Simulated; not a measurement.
# Simulated STM of Pt(100)-(2x1)-Li, hollow site, part 3 of 4

Aim: Tersoff-Hamann images and vacuum spectra of Pt(100)-(2x1)-Li, hollow site.

Plane-wave DFT, PBE-D3(BJ), built-in PAW (the session's first sound run).

So far, work function, upper face (eV): step 2 (relaxing the slab) 2.79; step 3 (images and spectra) 2.84.

## Step 4: Another functional: hamiltonian.xc = "r2scan"

This step: plane-wave DFT, r2SCAN, built-in PAW; Tersoff-Hamann images, but for the change named below.

The geometry is kept and the functional is r2SCAN; other changes against the main runs: but for the change named below files, cutoff 420 → 500 and no dispersion term, which doesn't act on the electrons.

The input, input.yaml:

```yaml
crystal:
  lattice:
    - [5.5437171645, 0.0, 0.0]
    - [0.0, 2.7718585823, 0.0]
    - [0.0, 0.0, 24.725747545]
  atoms:
    - { symbol: Pt, position: [0.25, 0.5, 0.3437712039] }
    - { symbol: Pt, position: [0.75, 0.5, 0.3437712039] }
    - { symbol: Pt, position: [0.0, 0.0, 0.4230407991] }
    - { symbol: Pt, position: [0.5, 0.0, 0.4230407991] }
    - { symbol: Pt, position: [0.25, 0.5, 0.5037380581] }
    - { symbol: Pt, position: [0.75, 0.5, 0.5024485716] }
    - { symbol: Pt, position: [-0.0051540369, 0.0, 0.5833579489] }
    - { symbol: Pt, position: [0.5051540369, 0.0, 0.5833579489] }
    - { symbol: Li, position: [0.25, 0.5, 0.6486464289] }
kpoints:
  mp_grid: { grid: [12, 22, 1] }
hamiltonian:
  xc: r2scan
scf:
  occupations: { method: fermi_dirac, width: 0.05 }
  convergence: { dr2_threshold: 1.0e-09 }
  n_extra_bands: 20
efield:
  axis: 3
  dipole_correction: true
  ramp_position: 0.97
  ramp_width: 0.06
output:
  band_densities: [{ e_range: [-1.0, 0] }, { e_range: [0, 1.0] }]
  write_potential: true
  write_density: true
  volumetric_format: npy
```

Started as:

```bash
$ dft run input.yaml --threads 4 --pin off --max-ram 6144MiB --backend cpu --events-out ev --progress --plain --runs-dir out
```

Numbers of over 12 decimals in the logs are rounded to 6 here.

What it wrote:

```text
[...]
Crystal: 9 atoms, lattice volume = 379.946 Å³
Basis set: ecut = 500 eV, 9629 PW (Γ), exchange–correlation on 180×96×768 points (64 copies of the dense FFT grid, shifted against one another)
Bands: 94, of which v1, the nominal top of the filled ones, is band 74 counted from 1 (73 counted from 0)
Symmetry: 4 space group operations
[...]
k-points: 84 of 264
[...]
SCF iter   1: F=—  HF=-100497.225842 eV  |F-HF|=—  |Δ(HF+E_count)|=         —  Δρ=1.17e-2  dr2=2.23e0  dr2_τ=1.21e-1  ethr=1.77e-3  p=0.245 e·Å  D=1.17e-1 V/Å  ΔV_dip=-2.88 eV  dr2_dipole=3.62e-1  V_vac-E_F(+/−)=2.74/5.62 eV  ⟨swp⟩=8.0  Hψ=33421  notcnv=0  defer=607
[...]
SCF iter  17: F=-100497.252492 eV  HF=-100497.252492 eV  |F-HF|=4.95e-10  |Δ(HF+E_count)|=   1.80e-9  Δρ=1.64e-7  dr2=4.61e-10  dr2_τ=1.46e-11  ethr=1.00e-12  p=0.249 e·Å  D=1.19e-1 V/Å  ΔV_dip=-2.93 eV  dr2_dipole=7.13e-12  V_vac-E_F(+/−)=2.81/5.74 eV  ⟨swp⟩=5.0  Hψ=23917  notcnv=0
SCF 1 converged in 17 iterations: F = -100497.252492 eV  dr2 = 4.61e-10
[...]
SCF converged after 17 iterations
an eigenvalue changed by more than its tolerance at an iteration that met the thresholds in force, so the SCF went on 2 times, its first undamped step at iteration 14: the last check found none over its tolerance
Free energy (F): -100497.252492 eV
[...]
Internal energy: -100497.139968 eV  (E = F + TS)
E sigma→0 (E₀):  -100497.196230 eV
Entropy (-TS):   -0.112524 eV (-12.503 meV/atom)
Fermi energy:    4.588394 eV
Dipole field:    D = 0.118586 V/Å  (p = 0.248996 e·Å, saw-weighted, corrected)
Work function:   Φ+ = 2.8075 eV   Φ− = 5.7396 eV
[...]
--- Band table (eV; the first three rows and the last of 84) ---
  k-point 0: bands = [... 70 lower, 4.2049, 4.3896, 4.4602, 4.4991, 4.6514, 4.8002, 4.8260, 5.6131, ... 16 higher]
  k-point 1: bands = [... 70 lower, 4.1989, 4.3758, 4.3768, 4.3789, 4.6133, 4.7158, 4.8368, 5.8769, ... 16 higher]
  k-point 2: bands = [... 70 lower, 4.0951, 4.2241, 4.2370, 4.3350, 4.5236, 4.8817, 5.0361, 6.3079, ... 16 higher]
  k-point 83: bands = [... 70 lower, 4.6980, 4.7291, 4.7399, 7.2207, 7.2422, 7.3941, 7.4260, 7.9251, ... 16 higher]
--- Band densities, each state counted as filled ---
  window                                       electrons  max residual (eV)  cut levels
  e_range: [-1, 0]                             12.848485             3.0e-6           0
  e_range: [0, 1]                               6.280303             2.2e-4           0
```

Wall time 5.4 min (4 threads of Arm Neoverse V2, shared host); peak memory 4.5 GiB.

This step gave:

```yaml
energy_at_zero_smearing: -100497.1962 eV
work_function_upper_face: 2.807 eV
work_function_lower_face: 5.740 eV
dipole_along_the_normal: 0.2490 e·Å
decay_constant_at_minus_1_v: 0.9433 Å⁻¹
decay_constant_at_plus_1_v: 0.7724 Å⁻¹
step_between_the_vacuum_levels: -2.932 eV
```

Tip height over the top atom over a1 and a2. Constant current at the density 2.203e-04 e/Å^3, sample bias -1 V.

Ten even steps from '0' (2.18 Å) to '9' (2.69 Å):
```
67899999988654311012346
67899999987654311012346
67899999987654311012346
67899999987654210012345
67899999987654210001345
67889999987654210001345
67889999887654210001345
67889999887653210001245
67889999887653210001245
67789999887653210001245
57788999887653210001245
57788999887653210001245
57788999887653210001245
67789999887653210001245
67889999887653210001245
67889999887653210001245
67889999887654210001345
67889999987654210001345
67899999987654210001345
67899999987654210012345
67899999987654311012346
67899999987654311012346
67899999988654311012346
67899999988754311012346
```
Columns: a1 from 0 to 0.978; rows upwards: a2 from 0 to 0.958.

Tip height over the top atom over a1 and a2. Constant current at the density 5.509e-04 e/Å^3, sample bias +1 V.

Values in Å, 12 rows by 16 columns, each cell a mean:
```
2.52 2.62 2.70 2.74 2.75 2.73 2.67 2.57 2.46 2.31 2.18 2.08 2.07 2.15 2.29 2.42
2.52 2.62 2.70 2.74 2.75 2.72 2.67 2.57 2.45 2.30 2.17 2.07 2.07 2.15 2.29 2.42
2.51 2.61 2.69 2.74 2.74 2.72 2.66 2.56 2.45 2.29 2.16 2.07 2.06 2.14 2.28 2.41
2.51 2.61 2.69 2.73 2.74 2.71 2.66 2.55 2.44 2.29 2.16 2.06 2.05 2.13 2.27 2.40
2.50 2.60 2.68 2.73 2.73 2.71 2.65 2.55 2.44 2.28 2.15 2.05 2.04 2.12 2.27 2.40
2.50 2.60 2.68 2.72 2.73 2.71 2.65 2.55 2.44 2.28 2.15 2.05 2.04 2.12 2.26 2.40
2.50 2.60 2.68 2.72 2.73 2.71 2.65 2.55 2.44 2.28 2.15 2.05 2.04 2.12 2.26 2.40
2.50 2.60 2.69 2.73 2.74 2.71 2.65 2.55 2.44 2.28 2.15 2.05 2.04 2.13 2.27 2.40
2.51 2.61 2.69 2.73 2.74 2.72 2.66 2.56 2.45 2.29 2.16 2.06 2.05 2.13 2.28 2.41
2.51 2.61 2.70 2.74 2.75 2.72 2.66 2.56 2.45 2.30 2.17 2.07 2.06 2.14 2.28 2.41
2.52 2.62 2.70 2.74 2.75 2.72 2.67 2.57 2.46 2.30 2.17 2.08 2.07 2.15 2.29 2.42
2.52 2.62 2.70 2.74 2.75 2.73 2.67 2.57 2.46 2.31 2.18 2.08 2.07 2.15 2.29 2.42
```
Columns: a1 from 0 to 0.978; rows upwards: a2 from 0 to 0.958.

The work function comes to 2.81 eV, -0.03 eV from the first level.

## Step 5: Another functional: hamiltonian.xc = "lda"

This step: plane-wave DFT, LDA, built-in PAW; Tersoff-Hamann images, but for the change named below.

The geometry is kept and the functional is LDA; other changes against the main runs: but for the change named below files and no dispersion term, which doesn't act on the electrons.

Edit input.yaml of step 4 so:

```diff
@@ -18,3 +18,3 @@
 hamiltonian:
-  xc: r2scan
+  xc: lda
 scf:
```

What it wrote:

```text
[...]
Crystal: 9 atoms, lattice volume = 379.946 Å³
Basis set: ecut = 420 eV, 7477 PW (Γ)
Bands: 94, of which v1, the nominal top of the filled ones, is band 74 counted from 1 (73 counted from 0)
Symmetry: 4 space group operations
[...]
k-points: 84 of 264
[...]
SCF iter   1: F=—  HF=-98158.706156 eV  |F-HF|=—  |Δ(HF+E_count)|=         —  Δρ=1.03e-2  dr2=2.83e0  ethr=1.77e-3  p=0.245 e·Å  D=1.17e-1 V/Å  ΔV_dip=-2.88 eV  dr2_dipole=2.62e-1  V_vac-E_F(+/−)=2.62/5.50 eV  ⟨swp⟩=8.0  Hψ=33777  notcnv=0  defer=566
[...]
SCF iter  14: F=-98158.589148 eV  HF=-98158.589148 eV  |F-HF|=3.49e-10  |Δ(HF+E_count)|=   2.18e-9  Δρ=2.57e-7  dr2=7.13e-10  ethr=1.00e-12  p=0.253 e·Å  D=1.20e-1 V/Å  ΔV_dip=-2.98 eV  dr2_dipole=4.77e-11  V_vac-E_F(+/−)=3.07/6.05 eV  ⟨swp⟩=15.5  Hψ=32498  notcnv=0
SCF 1 converged in 14 iterations: F = -98158.589148 eV  dr2 = 7.13e-10
[...]
SCF converged after 14 iterations
Free energy (F): -98158.589148 eV
[...]
Internal energy: -98158.462138 eV  (E = F + TS)
E sigma→0 (E₀):  -98158.525643 eV
Entropy (-TS):   -0.127010 eV (-14.112 meV/atom)
Fermi energy:    4.371426 eV
Dipole field:    D = 0.120396 V/Å  (p = 0.252797 e·Å, saw-weighted, corrected)
Work function:   Φ+ = 3.0734 eV   Φ− = 6.0503 eV
[...]
--- Band table (eV; the first three rows and the last of 84) ---
  k-point 0: bands = [... 70 lower, 3.9277, 4.2244, 4.3110, 4.3124, 4.5160, 4.5646, 4.5930, 5.2144, ... 16 higher]
  k-point 1: bands = [... 70 lower, 4.0116, 4.1333, 4.1893, 4.2368, 4.4507, 4.4772, 4.6125, 5.5009, ... 16 higher]
  k-point 2: bands = [... 70 lower, 3.9223, 4.0466, 4.0869, 4.1392, 4.3826, 4.6645, 4.7415, 5.9250, ... 16 higher]
  k-point 83: bands = [... 70 lower, 4.4794, 4.5031, 4.5166, 6.8031, 6.8210, 6.9729, 6.9984, 7.4698, ... 16 higher]
--- Band densities, each state counted as filled ---
  window                                       electrons  max residual (eV)  cut levels
  e_range: [-1, 0]                             13.280303             4.3e-6           0
  e_range: [0, 1]                               6.643939             4.8e-4           0
```

Elapsed: 1.9 min, on 4 threads; peak memory 3.1 GiB.

This step gave:

- energy at zero smearing: -98158.5256 eV
- work function, upper face: 3.073 eV
- work function, lower face: 6.050 eV
- dipole along the normal: 0.2528 e·Å
- decay constant at -1 V: 0.9669 Å⁻¹
- decay constant at +1 V: 0.8150 Å⁻¹
- step between the vacuum levels: -2.977 eV

Tip height over the top atom over a1 and a2. Constant current at the density 2.298e-04 e/Å^3, sample bias -1 V.

Ten even steps from '_' (2.16 Å) to '@' (2.70 Å):
```
**##%%@@@@@@@@@@%%##**++--::..__..::--++
**##%%@@@@@@@@@@%%##**++--::..__..::--++
**##%%@@@@@@@@@@%%##**++--::..__..::--++
**##%%@@@@@@@@@@%%##**++--::..__..::--++
**##%%@@@@@@@@@@%%##**++--::______::--++
**##%%%%@@@@@@%%%%##**==--..______..--==
**##%%%%@@@@@@%%%%##**==--..______..--==
**##%%%%@@@@@@%%%%##**==--..______..--==
**##%%%%@@@@@@%%%%##**==--..______..--==
**##%%%%@@@@@@%%%%##**==--..______..--==
**##%%%%@@@@@@%%%%##**==--..______..--==
**##%%%%@@@@@@%%%%##**==--..______..--==
**##%%%%@@@@@@%%%%##**==--..______..--==
**##%%%%@@@@@@%%%%##**==--..______..--==
**##%%@@@@@@@@@@%%##**++--::______::--++
**##%%@@@@@@@@@@%%##**++--::..__..::--++
**##%%@@@@@@@@@@%%##**++--::..__..::--++
**##%%@@@@@@@@@@%%##**++--::..__..::--++
**##%%@@@@@@@@@@%%##**++--::..__..::--++
**##%%@@@@@@@@@@%%##**++--::..__..::--++
```
Columns: a1 from 0 to 0.95; rows upwards: a2 from 0 to 0.95.

Tip height over the top atom over a1 and a2. Constant current at the density 5.228e-04 e/Å^3, sample bias +1 V.

Ten even steps from '_' (1.98 Å) to '@' (2.77 Å):
```
**##%%@@@@@@@@@@%%##**++--::..__..::--++
**##%%@@@@@@@@@@%%##**++--::..__..::--++
**##%%@@@@@@@@@@%%##**++--::______::--++
**##%%@@@@@@@@@@%%##**++--::______::--++
**##%%@@@@@@@@@@%%##**++--..______..--++
**##%%@@@@@@@@@@%%##**==--..______..--==
**##%%@@@@@@@@@@%%##**==--..______..--==
**##%%@@@@@@@@@@%%##**==--..______..--==
**##%%@@@@@@@@@@%%##**==--..______..--==
**##%%@@@@@@@@@@%%##**==--..______..--==
**##%%@@@@@@@@@@%%##**==--..______..--==
**##%%@@@@@@@@@@%%##**==--..______..--==
**##%%@@@@@@@@@@%%##**==--..______..--==
**##%%@@@@@@@@@@%%##**==--..______..--==
**##%%@@@@@@@@@@%%##**++--..______..--++
**##%%@@@@@@@@@@%%##**++--::______::--++
**##%%@@@@@@@@@@%%##**++--::______::--++
**##%%@@@@@@@@@@%%##**++--::..__..::--++
**##%%@@@@@@@@@@%%##**++--::..__..::--++
**##%%@@@@@@@@@@%%##**++--::..__..::--++
```
Columns: a1 from 0 to 0.95; rows upwards: a2 from 0 to 0.95.

The work function comes to 3.07 eV, +0.24 eV from the first level.

## Step 6: A changed input

This step: plane-wave DFT, PBE-D3(BJ), built-in PAW; Tersoff-Hamann images.

A run with a changed input: it repeats the earlier run that gave the images with kpoints.mp_grid.grid from [12, 22, 1] to [3, 6, 1]; its output block differs too.

Edit input.yaml of step 5 so:

```diff
@@ -16,5 +16,6 @@
 kpoints:
-  mp_grid: { grid: [12, 22, 1] }
+  mp_grid: { grid: [3, 6, 1] }
 hamiltonian:
-  xc: lda
+  xc: pbe
+  dispersion: d3bj
 scf:
```

What it wrote:

```text
[...]
Crystal: 9 atoms, lattice volume = 379.946 Å³
Basis set: ecut = 420 eV, 7477 PW (Γ)
Bands: 94, of which v1, the nominal top of the filled ones, is band 74 counted from 1 (73 counted from 0)
Symmetry: 4 space group operations
[...]
k-points: 8 of 18
[...]
SCF iter   1: F=—  HF=-100391.839827 eV  |F-HF|=—  |Δ(HF+E_count)|=         —  Δρ=1.06e-2  dr2=2.91e0  ethr=1.77e-3  p=0.245 e·Å  D=1.17e-1 V/Å  ΔV_dip=-2.88 eV  dr2_dipole=1.79e-1  V_vac-E_F(+/−)=2.32/5.20 eV  ⟨swp⟩=7.8  Hψ=3151  notcnv=0  defer=46
[...]
SCF iter  15: F=-100391.737892 eV  HF=-100391.737892 eV  |F-HF|=5.53e-10  |Δ(HF+E_count)|=   2.36e-9  Δρ=2.19e-7  dr2=4.31e-10  ethr=1.00e-12  p=0.238 e·Å  D=1.13e-1 V/Å  ΔV_dip=-2.80 eV  dr2_dipole=9.43e-12  V_vac-E_F(+/−)=2.79/5.60 eV  ⟨swp⟩=15.4  Hψ=2772  notcnv=0
SCF 1 converged in 15 iterations: F = -100391.737892 eV  dr2 = 4.31e-10
[...]
SCF converged after 15 iterations
Free energy (F): -100391.737892 eV
[...]
Internal energy: -100391.587625 eV  (E = F + TS)
E sigma→0 (E₀):  -100391.662758 eV
Entropy (-TS):   -0.150267 eV (-16.696 meV/atom)
Fermi energy:    4.727848 eV
Dipole field:    D = 0.113363 V/Å  (p = 0.238030 e·Å, saw-weighted, corrected)
Work function:   Φ+ = 2.7926 eV   Φ− = 5.5956 eV
[...]
--- Band table (eV; the first three rows and the last of 8) ---
  k-point 0: bands = [... 70 lower, 4.2805, 4.5856, 4.6583, 4.6841, 4.8700, 4.9174, 4.9461, 5.5990, ... 16 higher]
  k-point 1: bands = [... 70 lower, 4.2108, 4.2490, 4.6539, 4.6870, 4.7369, 5.0188, 5.7669, 6.8958, ... 16 higher]
  k-point 2: bands = [... 70 lower, 4.4591, 4.6503, 4.7848, 4.9315, 4.9744, 5.0584, 7.1250, 7.6141, ... 16 higher]
  k-point 7: bands = [... 70 lower, 4.7390, 4.9325, 4.9899, 6.9017, 7.0406, 7.2890, 7.3651, 7.5588, ... 16 higher]
--- Band densities, each state counted as filled ---
  window                                       electrons  max residual (eV)  cut levels
  e_range: [-1, 0]                             13.000000             3.5e-6           0
  e_range: [0, 1]                               5.888889             3.1e-5           0
```

Run time: 11 s. Hardware: 4 threads; peak memory 1 GiB; 40 s of CPU time.

| quantity | this run | earlier run | difference |
| --- | --- | --- | --- |
| work function, upper face (eV) | 2.793 | 2.836 | -0.043 |
| work function, lower face (eV) | 5.596 | 5.665 | -0.069 |
| dipole along the normal (e·Å) | 0.2380 | 0.2402 | -0.0022 |
| decay constant at -1 V (Å⁻¹) | 0.9060 | 0.9207 | -0.015 |
| corrugation at -1 V, setpoint from 2.5 Å (Å) | 0.5687 | 0.5873 | -0.019 |
| decay constant at +1 V (Å⁻¹) | 0.8512 | 0.7611 | 0.090 |
| corrugation at +1 V, setpoint from 2.5 Å (Å) | 0.6556 | 0.8850 | -0.23 |

What moves beyond 0.01 in its unit (for the dipole 0.5 % and 5e-5 e·Å, for corrugations under 0.1 Å a tenth of their size): corrugation at +1 V, setpoint from 2.5 Å (-0.229 Å), decay constant at +1 V (+0.0901 Å⁻¹), work function, lower face (-0.069 eV), work function, upper face (-0.0435 eV) and corrugation at -1 V, setpoint from 2.5 Å (-0.0185 Å), among others.

The change shows in the results, which are not taken further.

[end of part 3 of 4]

[Logs are printed without paths, hosts, clocks, repeated set-up lines and the standing remarks that a program may print on its own settings, such as how far it seeks lower states.]

[Hosts, paths, dates, database ids (printed as entryN), source tags and the programs' standing remarks are cut or masked in the printed files.]
